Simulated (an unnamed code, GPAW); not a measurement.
**BN in line between two Na chains: relaxation, then transmission at several levels**

Wanted: T(E) of BN in line between two Na chains at a relaxed geometry in two programs, beside the unrelaxed structure.

Program: GPAW 26.7.0 and the unnamed code. Level of theory: unnamed-code plane waves; relaxation of the junction with the lead ends held, in the first sound run; inputs show where later runs differ. Results are calculated unless marked as measured.

**1. The structure**

The cell holds 16 atoms: 14 Na, 1 B and 1 N. Its edges and angles: a = 9.000 Å, b = 9.000 Å, c = 48.625 Å, α = 90.0°, β = 90.0°, γ = 90.0°. Regions: left lead, 7 atoms (7 Na); channel, 2 atoms (1 B and 1 N); right lead, 7 atoms (7 Na). Vacuum lies along a and b. The structure is stacked along c, and the current runs across the ab planes.

**2. Relaxation**

Transmission follows bond lengths closely, so the atoms between the held lead ends are relaxed first, from a slightly shaken start that lets symmetry break.

The input, input.yaml:

```yaml
crystal:
  lattice:
    - [9.0, 0.0, 0.0]
    - [0.0, 9.0, 0.0]
    - [0.0, 0.0, 48.6252]
  atoms:
    - { symbol: Na, position: [0.5, 0.5, 0.0339330224] }
    - { symbol: Na, position: [0.5, 0.5, 0.1017990672] }
    - { symbol: Na, position: [0.5, 0.5, 0.1696651119] }
    - { symbol: Na, position: [0.5, 0.5, 0.2375311567] }
    - { symbol: Na, position: [0.5, 0.5, 0.3053972015] }
    - { symbol: Na, position: [0.4980175877, 0.5021026116, 0.3739044903] }
    - { symbol: Na, position: [0.5034364058, 0.506059487, 0.440891643] }
    - { symbol: B, position: [0.501813924, 0.4987792611, 0.4880669806] }
    - { symbol: "N", position: [0.4976538029, 0.5004538745, 0.5147052302] }
    - { symbol: Na, position: [0.4993617633, 0.5037341669, 0.5592226572] }
    - { symbol: Na, position: [0.5019078122, 0.5011504081, 0.6266286149] }
    - { symbol: Na, position: [0.5, 0.5, 0.6946027985] }
    - { symbol: Na, position: [0.5, 0.5, 0.7624688433] }
    - { symbol: Na, position: [0.5, 0.5, 0.8303348881] }
    - { symbol: Na, position: [0.5, 0.5, 0.8982009328] }
    - { symbol: Na, position: [0.5, 0.5, 0.9660669776] }
kpoints:
  mp_grid: { grid: [1, 1, 2] }
hamiltonian:
  xc: pbe
scf:
  occupations: { method: fermi_dirac, width: 0.1 }
relax:
  f_tol: 0.03
  max_steps: 80
  constraints: [{ sites: [0, 1, 2, 3, 4, 11, 12, 13, 14, 15] }]
```

Command:

```sh
$ dft run input.yaml --threads 4 --pin off --max-ram 8192MiB --backend cpu --events-out ev --progress --plain --runs-dir out
```

Numbers of over 12 decimals in the logs are rounded to 6 here.

The log of the run:

```text
Engine: dft, aarch64-unknown-linux-gnu
Pseudopotentials: kind: paw
Pseudopotential: Na, paw, valence charge 9, recommended cutoff 420 eV (normal), Na.paw
Pseudopotential: B, paw, valence charge 3, recommended cutoff 420 eV (normal), B.paw
Pseudopotential: N, paw, valence charge 5, recommended cutoff 420 eV (normal), N.paw
Functional definition: PBE
  parameter kappa = 0.804
  parameter beta = 0.066725
  exchange = pbe_x(kappa = kappa, mu = beta*pi^2/3)
  correlation = pbe_c(beta = beta)
Crystal: 16 atoms, lattice volume = 3938.641 Å³
Basis set: ecut = 420 eV, 76879 PW (Γ), exchange–correlation on 128×128×720 points (8 copies of the dense FFT grid, shifted against one another)
Bands: 83, of which v1, the nominal top of the filled ones, is band 67 counted from 1 (66 counted from 0)
Symmetry: 1 space group operations
Space group: P1 (ITA 1), of the structure as read, at distance tolerance 1.6e-4 Å
k-points: 2
Non-local potential: Na, projectors of the file, l = 0: 3, l = 1: 2, l = 2: 1
Non-local potential: B, projectors of the file, l = 0: 2, l = 1: 2, l = 2: 1
Non-local potential: N, projectors of the file, l = 0: 2, l = 1: 2, l = 2: 1
PAW form: soft (Blöchl's): semilocal exchange-correlation on the pseudo side does not see the compensation charge
PAW one-centre angular grid: Na, 110 points (default); XC on 64 Gauss nodes
PAW one-centre angular grid: B, 110 points (default); XC on 64 Gauss nodes
PAW one-centre angular grid: N, 110 points (default); XC on 64 Gauss nodes
Initial density: superposition of atomic densities (neutral atoms: chi_scale 0, normalization atom), corrected by the library's trained network
Initial wavefunctions: pseudopotential atomic-orbital guess
Functional: x = pbe(κ = 0.804, μ = 0.219515), c = pbe(β = 0.066725)
SCF iter   1: F=—  HF=-21343.281575 eV  |F-HF|=—  |Δ(HF+E_count)|=         —  Δρ=5.59e-3  dr2=5.06e1  ethr=1.77e-3  ⟨swp⟩=21.5  Hψ=1185  notcnv=0
preconditioner: auto → LDOS  [metal: Δε(μ)=0.133 eV  Ē_g=2.854 eV  σ=0.100 eV  W_gap=0.32  n_scr=228 (ndim 8)  ℏωp=2.5 eV  f_vac=0.676  D(μ)=10.84/eV (n_scr^D=14)  β→1.0]
SCF iter   2: F=—  HF=-21345.480340 eV  |F-HF|=—  |Δ(HF+E_count)|=    2.20e0  Δρ=2.81e-2  dr2=2.07e2  ethr=1.77e-3  ⟨swp⟩=17.5  Hψ=888  notcnv=0  defer=1  recentre
SCF iter   3: F=—  HF=-21341.765144 eV  |F-HF|=—  |Δ(HF+E_count)|=    3.72e0  Δρ=4.20e-3  dr2=2.16e1  ethr=1.77e-3  ⟨swp⟩=8.0  Hψ=371  notcnv=0
SCF iter   4: F=—  HF=-21341.233815 eV  |F-HF|=—  |Δ(HF+E_count)|=   5.31e-1  Δρ=5.48e-3  dr2=5.69e0  ethr=1.77e-3  ⟨swp⟩=7.0  Hψ=299  notcnv=0  defer=4
SCF iter   5: F=—  HF=-21340.785834 eV  |F-HF|=—  |Δ(HF+E_count)|=   4.48e-1  Δρ=2.99e-3  dr2=3.43e0  ethr=1.77e-3  ⟨swp⟩=4.0  Hψ=251  notcnv=0  defer=1
SCF iter   6: F=—  HF=-21340.591162 eV  |F-HF|=—  |Δ(HF+E_count)|=   1.95e-1  Δρ=2.58e-3  dr2=2.52e0  ethr=1.77e-3  ⟨swp⟩=1.0  Hψ=166  notcnv=0
SCF iter   7: F=—  HF=-21340.249697 eV  |F-HF|=—  |Δ(HF+E_count)|=   3.41e-1  Δρ=1.65e-3  dr2=8.97e-1  ethr=1.77e-3  ⟨swp⟩=2.0  Hψ=214  notcnv=0
SCF iter   8: F=—  HF=-21340.102029 eV  |F-HF|=—  |Δ(HF+E_count)|=   1.48e-1  Δρ=6.14e-4  dr2=4.66e-2  ethr=6.69e-4  ⟨swp⟩=4.0  Hψ=215  notcnv=0
SCF iter   9: F=—  HF=-21340.407599 eV  |F-HF|=—  |Δ(HF+E_count)|=   3.06e-1  Δρ=7.78e-3  dr2=1.93e1  ethr=3.48e-5  ⟨swp⟩=3.0  Hψ=237  notcnv=0
SCF iter  10: F=—  HF=-21340.103000 eV  |F-HF|=—  |Δ(HF+E_count)|=   3.05e-1  Δρ=8.56e-4  dr2=1.26e-1  ethr=3.48e-5  ⟨swp⟩=3.0  Hψ=201  notcnv=0
SCF iter  11: F=—  HF=-21340.116073 eV  |F-HF|=—  |Δ(HF+E_count)|=   1.31e-2  Δρ=9.62e-4  dr2=2.02e-1  ethr=3.48e-5  ⟨swp⟩=2.0  Hψ=216  notcnv=0
SCF iter  12: F=—  HF=-21340.099213 eV  |F-HF|=—  |Δ(HF+E_count)|=   1.69e-2  Δρ=2.50e-4  dr2=3.57e-3  ethr=3.48e-5  ⟨swp⟩=2.0  Hψ=185  notcnv=0
SCF iter  13: F=—  HF=-21340.106699 eV  |F-HF|=—  |Δ(HF+E_count)|=   7.49e-3  Δρ=8.29e-4  dr2=2.06e-1  ethr=2.67e-6  ⟨swp⟩=3.0  Hψ=220  notcnv=0
SCF iter  14: F=—  HF=-21340.104264 eV  |F-HF|=—  |Δ(HF+E_count)|=   2.43e-3  Δρ=6.69e-4  dr2=1.32e-1  ethr=2.67e-6  ⟨swp⟩=1.0  Hψ=166  notcnv=0
SCF iter  15: F=—  HF=-21340.101328 eV  |F-HF|=—  |Δ(HF+E_count)|=   2.94e-3  Δρ=4.32e-4  dr2=5.46e-2  ethr=2.67e-6  ⟨swp⟩=2.0  Hψ=170  notcnv=0
SCF iter  16: F=—  HF=-21340.099342 eV  |F-HF|=—  |Δ(HF+E_count)|=   1.99e-3  Δρ=1.81e-4  dr2=9.28e-3  ethr=2.67e-6  ⟨swp⟩=2.0  Hψ=170  notcnv=0
SCF iter  17: F=—  HF=-21340.098940 eV  |F-HF|=—  |Δ(HF+E_count)|=   4.02e-4  Δρ=7.14e-5  dr2=1.45e-3  ethr=2.67e-6  ⟨swp⟩=1.0  Hψ=166  notcnv=0
SCF iter  18: F=—  HF=-21340.098875 eV  |F-HF|=—  |Δ(HF+E_count)|=   6.47e-5  Δρ=2.31e-5  dr2=1.57e-4  ethr=1.08e-6  ⟨swp⟩=1.0  Hψ=166  notcnv=0
SCF iter  19: F=-21340.098864 eV  HF=-21340.098871 eV  |F-HF|=7.58e-6  |Δ(HF+E_count)|=   3.94e-6  Δρ=3.59e-6  dr2=7.93e-6  ethr=1.68e-8  ⟨swp⟩=4.0  Hψ=488  notcnv=0
SCF 1 converged in 19 iterations: F = -21340.098864 eV  dr2 = 7.93e-6
  greatest PAW one-centre occupation: 0.999 electrons in one spin orbital (limit 2), on the Na atom at site 6 (counted from 0), in its partial waves of l = 0
relax step   1: F+E_penalty+E_count = -21340.09886375 eV  Δ(F+E_penalty+E_count) = +0.000e0 eV  max|allowed force component| = 1.468e0 eV/Å  Δτ_max = 0.0000 Å  (19 SCF iters, dr2 threshold 2.25e-5 eV, accepted)
Initial density: handed on by an earlier stage of this run
Initial wavefunctions: those handed on with the density
iter 1 solved again at ethr=1.37e-4 eV; its pass at ethr=3.10e-3 eV (dr2=1.83e-1 eV) is discarded
SCF iter   1: F=—  HF=-21340.179369 eV  |F-HF|=—  |Δ(HF+E_count)|=         —  Δρ=1.90e-3  dr2=1.90e-1  ethr=1.37e-4  ⟨swp⟩=1.0  Hψ=472  notcnv=0
preconditioner: auto → LDOS  [metal: Δε(μ)=0.177 eV  Ē_g=2.341 eV  σ=0.100 eV  W_gap=0.42  n_scr=228 (ndim 8)  ℏωp=2.6 eV  f_vac=0.675  D(μ)=8.96/eV (n_scr^D=8)  β→1.0]
SCF iter   2: F=—  HF=-21340.145321 eV  |F-HF|=—  |Δ(HF+E_count)|=   3.40e-2  Δρ=8.63e-4  dr2=2.05e-2  ethr=1.37e-4  ⟨swp⟩=2.5  Hψ=222  notcnv=0
SCF iter   3: F=—  HF=-21340.149895 eV  |F-HF|=—  |Δ(HF+E_count)|=   4.57e-3  Δρ=1.68e-4  dr2=1.61e-3  ethr=1.53e-5  ⟨swp⟩=2.5  Hψ=222  notcnv=0
SCF iter   4: F=—  HF=-21340.149923 eV  |F-HF|=—  |Δ(HF+E_count)|=   2.86e-5  Δρ=3.44e-5  dr2=1.34e-4  ethr=1.20e-6  ⟨swp⟩=2.0  Hψ=188  notcnv=0
SCF iter   5: F=-21340.149959 eV  HF=-21340.149968 eV  |F-HF|=8.87e-6  |Δ(HF+E_count)|=   4.47e-5  Δρ=1.06e-5  dr2=1.78e-5  ethr=7.46e-8  ⟨swp⟩=4.0  Hψ=498  notcnv=0
SCF 2 converged in 5 iterations: F = -21340.149959 eV  dr2 = 1.78e-5
relax step   2: F+E_penalty+E_count = -21340.14995916 eV  Δ(F+E_penalty+E_count) = -5.110e-2 eV  max|allowed force component| = 3.318e-1 eV/Å  Δτ_max = 0.0581 Å  (5 SCF iters, dr2 threshold 1.00e-4 eV, accepted)
[...]
relax step  19: F+E_penalty+E_count = -21340.47332237 eV  Δ(F+E_penalty+E_count) = -4.317e-2 eV  max|allowed force component| = 2.086e-1 eV/Å  Δτ_max = 0.1968 Å  (7 SCF iters, dr2 threshold 3.62e-5 eV, accepted)
relax step  20: F+E_penalty+E_count = -21340.52326867 eV  Δ(F+E_penalty+E_count) = -4.995e-2 eV  max|allowed force component| = 1.898e-1 eV/Å  Δτ_max = 0.1914 Å  (7 SCF iters, dr2 threshold 4.35e-5 eV, accepted)
relax step  21: F+E_penalty+E_count = -21340.57825142 eV  Δ(F+E_penalty+E_count) = -5.498e-2 eV  max|allowed force component| = 1.695e-1 eV/Å  Δτ_max = 0.1946 Å  (7 SCF iters, dr2 threshold 2.98e-5 eV, accepted)
relax step  22: F+E_penalty+E_count = -21340.64377730 eV  Δ(F+E_penalty+E_count) = -6.553e-2 eV  max|allowed force component| = 2.225e-1 eV/Å  Δτ_max = 0.1939 Å  (7 SCF iters, dr2 threshold 2.29e-5 eV, accepted)
relax step  23: F+E_penalty+E_count = -21340.72443091 eV  Δ(F+E_penalty+E_count) = -8.065e-2 eV  max|allowed force component| = 2.815e-1 eV/Å  Δτ_max = 0.1928 Å  (7 SCF iters, dr2 threshold 3.95e-5 eV, accepted)
relax step  24: F+E_penalty+E_count = -21340.82311338 eV  Δ(F+E_penalty+E_count) = -9.868e-2 eV  max|allowed force component| = 3.344e-1 eV/Å  Δτ_max = 0.1920 Å  (7 SCF iters, dr2 threshold 7.92e-5 eV, accepted)
relax step  25: F+E_penalty+E_count = -21340.93268247 eV  Δ(F+E_penalty+E_count) = -1.096e-1 eV  max|allowed force component| = 3.498e-1 eV/Å  Δτ_max = 0.1920 Å  (7 SCF iters, dr2 threshold 1.00e-4 eV, accepted)
relax step  26: F+E_penalty+E_count = -21341.03843050 eV  Δ(F+E_penalty+E_count) = -1.057e-1 eV  max|allowed force component| = 4.882e-1 eV/Å  Δτ_max = 0.1939 Å  (7 SCF iters, dr2 threshold 1.00e-4 eV, accepted)
relax step  27: F+E_penalty+E_count = -21341.19461100 eV  Δ(F+E_penalty+E_count) = -1.562e-1 eV  max|allowed force component| = 1.509e0 eV/Å  Δτ_max = 0.1993 Å  (7 SCF iters, dr2 threshold 1.00e-4 eV, accepted)
relax step  28: F+E_penalty+E_count = -21341.32306725 eV  Δ(F+E_penalty+E_count) = -1.285e-1 eV  max|allowed force component| = 1.825e0 eV/Å  Δτ_max = 0.2000 Å  (6 SCF iters, dr2 threshold 1.00e-4 eV, accepted)
relax step  29: F+E_penalty+E_count = -21341.43568015 eV  Δ(F+E_penalty+E_count) = -1.126e-1 eV  max|allowed force component| = 2.412e0 eV/Å  Δτ_max = 0.1952 Å  (6 SCF iters, dr2 threshold 1.00e-4 eV, accepted)
relax step  30: F+E_penalty+E_count = -21341.52027194 eV  Δ(F+E_penalty+E_count) = -8.459e-2 eV  max|allowed force component| = 5.328e-1 eV/Å  Δτ_max = 0.1999 Å  (7 SCF iters, dr2 threshold 1.00e-4 eV, accepted)
relax step  31: F+E_penalty+E_count = -21341.53010281 eV  Δ(F+E_penalty+E_count) = -9.831e-3 eV  max|allowed force component| = 1.472e-1 eV/Å  Δτ_max = 0.1022 Å  (7 SCF iters, dr2 threshold 1.77e-5 eV, accepted)
relax step  32: F+E_penalty+E_count = -21341.53221067 eV  Δ(F+E_penalty+E_count) = -2.108e-3 eV  max|allowed force component| = 3.396e-2 eV/Å  Δτ_max = 0.0498 Å  (7 SCF iters, dr2 threshold 1.35e-6 eV, accepted)
SCF iter   1: F=—  HF=-21341.549710 eV  |F-HF|=—  |Δ(HF+E_count)|=         —  Δρ=1.23e-3  dr2=6.21e-2  ethr=6.28e-5  ⟨swp⟩=4.5  Hψ=423  notcnv=0
preconditioner: auto → LDOS  [metal: Δε(μ)=0.182 eV  Ē_g=2.987 eV  σ=0.100 eV  W_gap=0.43  n_scr=228 (ndim 8)  ℏωp=2.6 eV  f_vac=0.666  D(μ)=9.70/eV (n_scr^D=10)  β→1.0]
SCF iter   2: F=—  HF=-21341.551708 eV  |F-HF|=—  |Δ(HF+E_count)|=   2.00e-3  Δρ=1.14e-3  dr2=7.97e-2  ethr=4.64e-5  ⟨swp⟩=3.0  Hψ=334  notcnv=0
SCF iter   3: F=—  HF=-21341.534972 eV  |F-HF|=—  |Δ(HF+E_count)|=   1.67e-2  Δρ=2.33e-4  dr2=2.69e-3  ethr=4.64e-5  ⟨swp⟩=3.0  Hψ=226  notcnv=0
SCF iter   4: F=—  HF=-21341.534668 eV  |F-HF|=—  |Δ(HF+E_count)|=   3.04e-4  Δρ=6.45e-5  dr2=1.86e-4  ethr=2.01e-6  ⟨swp⟩=3.0  Hψ=199  notcnv=0
SCF iter   5: F=—  HF=-21341.534758 eV  |F-HF|=—  |Δ(HF+E_count)|=   9.03e-5  Δρ=1.21e-5  dr2=2.61e-5  ethr=1.39e-7  ⟨swp⟩=3.0  Hψ=207  notcnv=0
SCF iter   6: F=—  HF=-21341.534685 eV  |F-HF|=—  |Δ(HF+E_count)|=   7.29e-5  Δρ=4.68e-6  dr2=1.19e-5  ethr=1.95e-8  ⟨swp⟩=3.0  Hψ=207  notcnv=0
SCF iter   7: F=—  HF=-21341.534692 eV  |F-HF|=—  |Δ(HF+E_count)|=   6.57e-6  Δρ=3.41e-6  dr2=2.14e-6  ethr=8.86e-9  ⟨swp⟩=3.0  Hψ=206  notcnv=0
SCF iter   8: F=—  HF=-21341.534692 eV  |F-HF|=—  |Δ(HF+E_count)|=   2.60e-7  Δρ=1.88e-6  dr2=9.24e-7  ethr=1.60e-9  ⟨swp⟩=3.0  Hψ=322  notcnv=0
SCF iter   9: F=—  HF=-21341.534692 eV  |F-HF|=—  |Δ(HF+E_count)|=   1.30e-8  Δρ=9.38e-7  dr2=3.11e-7  ethr=6.90e-10  ⟨swp⟩=2.0  Hψ=278  notcnv=0
SCF iter  10: F=-21341.534692 eV  HF=-21341.534692 eV  |F-HF|=1.36e-9  |Δ(HF+E_count)|=  7.09e-10  Δρ=3.28e-7  dr2=1.49e-8  ethr=7.46e-11  ⟨swp⟩=4.0  Hψ=523  notcnv=0
SCF 33 converged in 10 iterations: F = -21341.534692 eV  dr2 = 1.49e-8
relax step  33: F+E_penalty+E_count = -21341.53469203 eV  Δ(F+E_penalty+E_count) = -2.481e-3 eV  max|allowed force component| = 1.623e-2 eV/Å  Δτ_max = 0.0932 Å  (10 SCF iters, accepted)
SCF converged after 10 iterations
Free energy (F): -21341.534692 eV
Harris-Foulkes:  -21341.534692 eV  (|F-HF|=1.36e-9)
Internal energy: -21341.217103 eV  (E = F + TS)
E sigma→0 (E₀):  -21341.375897 eV
Entropy (-TS):   -0.317589 eV (-19.849 meV/atom)
Fermi energy:    -2.174631 eV
--- Per-component energies (eV) ---
  E_band       = -3988.746337
  E_kinetic    = 1848.222566
  E_local      = -30981.104560  (includes V_loc(G=0)·N_el)
  E_nonlocal   = 1670.821976
  E_hartree    = 12421.477687
  E_xc         = -616.380000
  E_vxc        = -787.008998  (∫ρ·V_xc dr)
  E_paw        = -3890.839452  (= ΣΔE_a)
  E_vpaw       = -582.630385  (= ΣTr[D̂ρ^β])
  E_aug_tail   = -0.000372  (compensation charges beyond the density's cutoff)
  E_ewald      = -1793.414949
  E_smearing   = -0.317589  (= −TS)
  E_closure    = -0.000000  (closes the sum)
  Σ components = -21341.534692   (vs F -21341.534692, Δ=0.00e0)
--- Forces (eV/Å), atoms counted from 1 ---
  atom   1  Na    -0.00000156    -0.00000149     0.00079745
  atom   2  Na    -0.00000081    -0.00000082     0.00008816
  atom   3  Na     0.00022510     0.00020947    -0.00393634
  atom   4  Na    -0.00147147    -0.00136321     0.01434649
  atom   5  Na    -0.00888442    -0.00821315     0.16931716
  atom   6  Na     0.00223027     0.00179005    -0.00111991
  atom   7  Na     0.00271485     0.00280072     0.00890809
  atom   8  B      0.00546926     0.00648210     0.01623436
  atom   9  N      0.00213313    -0.00026250    -0.00810050
  atom  10  Na     0.00246152     0.00305836    -0.00395394
  atom  11  Na    -0.00056203    -0.00029313     0.00195444
  atom  12  Na    -0.00406281    -0.00391498    -0.19633918
  atom  13  Na    -0.00037370    -0.00036209     0.00279911
  atom  14  Na     0.00010778     0.00010420    -0.00080094
  atom  15  Na    -0.00000447    -0.00000442     0.00063760
  atom  16  Na    -0.00000032    -0.00000042    -0.00077950
  max |Σ_I F_I| component: 5.26e-5 eV/Å
--- Relaxed structure (33 steps of the walk, 33 accepted, 0 SCFs on fresh bases) ---
  F+E_penalty+E_count = -21341.53469203 eV   max|allowed force component| = 1.623e-2 eV/Å
  atoms:
    - { symbol: Na, position: [0.5, 0.5, 0.0339330224] }
    - { symbol: Na, position: [0.5, 0.5, 0.1017990672] }
    - { symbol: Na, position: [0.5, 0.5, 0.1696651119] }
    - { symbol: Na, position: [0.5, 0.5, 0.237531] }
    - { symbol: Na, position: [0.5, 0.5, 0.3053972015] }
    - { symbol: Na, position: [0.470719, 0.472677, 0.386550] }
    - { symbol: Na, position: [0.705098, 0.684911, 0.452004] }
    - { symbol: B, position: [0.502714, 0.502540, 0.438600] }
    - { symbol: N, position: [0.528775, 0.526382, 0.464413] }
    - { symbol: Na, position: [0.469609, 0.471119, 0.507178] }
    - { symbol: Na, position: [0.486380, 0.486868, 0.618473] }
    - { symbol: Na, position: [0.5, 0.5, 0.6946027985] }
    - { symbol: Na, position: [0.5, 0.5, 0.7624688433] }
    - { symbol: Na, position: [0.5, 0.5, 0.8303348881] }
    - { symbol: Na, position: [0.5, 0.5, 0.8982009328] }
    - { symbol: Na, position: [0.5, 0.5, 0.966067] }
```

Wall time 4.9 min (4 threads of Arm Neoverse V1, shared host); peak memory 3.7 GiB; 19 min of CPU time.

Relaxation path (22 of 33):

```
step  energy less that of the first step (eV)  largest force component (eV/Å)
   1                                   0.0000                          1.4681
   3                                  -0.0761                          0.1479
   4                                  -0.0826                          0.0284
   6                                  -0.0830                          0.0130
   7                                  -0.0837                          0.0156
   9                                  -0.0946                          0.0374
  10                                  -0.1146                          0.0736
  12                                  -0.1422                          0.0641
  13                                  -0.1604                          0.0667
  15                                  -0.2284                          0.1200
  16                                  -0.2618                          0.1161
  18                                  -0.3313                          0.1902
  19                                  -0.3745                          0.2086
  21                                  -0.4794                          0.1695
  22                                  -0.5449                          0.2225
  24                                  -0.7242                          0.3344
  25                                  -0.8338                          0.3498
  27                                  -1.0957                          1.5091
  28                                  -1.2242                          1.8249
  30                                  -1.4214                          0.5328
  31                                  -1.4312                          0.1472
  33                                  -1.4358                          0.0162
```

The atoms that moved most (Å):

```
atom      dx      dy      dz  length
Na10  -0.268  -0.294  -2.531   2.562
 Na7   1.815   1.610   0.540   2.485
  N9   0.280   0.233  -2.445   2.473
  B8   0.008   0.034  -2.405   2.406
 Na6  -0.246  -0.265   0.615   0.713
Na11  -0.140  -0.129  -0.397   0.440
```

Numbers from this step:

```yaml
free_energy: -21341.5347 eV
smearing_term_ts: 0.3176 eV
symmetry_operations: 1
```

The relaxation lowered the energy of the cell by 1.44 eV.

[end of part 1 of 4]

[Logs are printed without paths, hosts, clocks, repeated set-up lines and the standing remarks that a program may print on its own settings, such as how far it seeks lower states.]

[Hosts, paths, dates, database ids (printed as entryN), source tags and the programs' standing remarks are cut or masked in the printed files.]
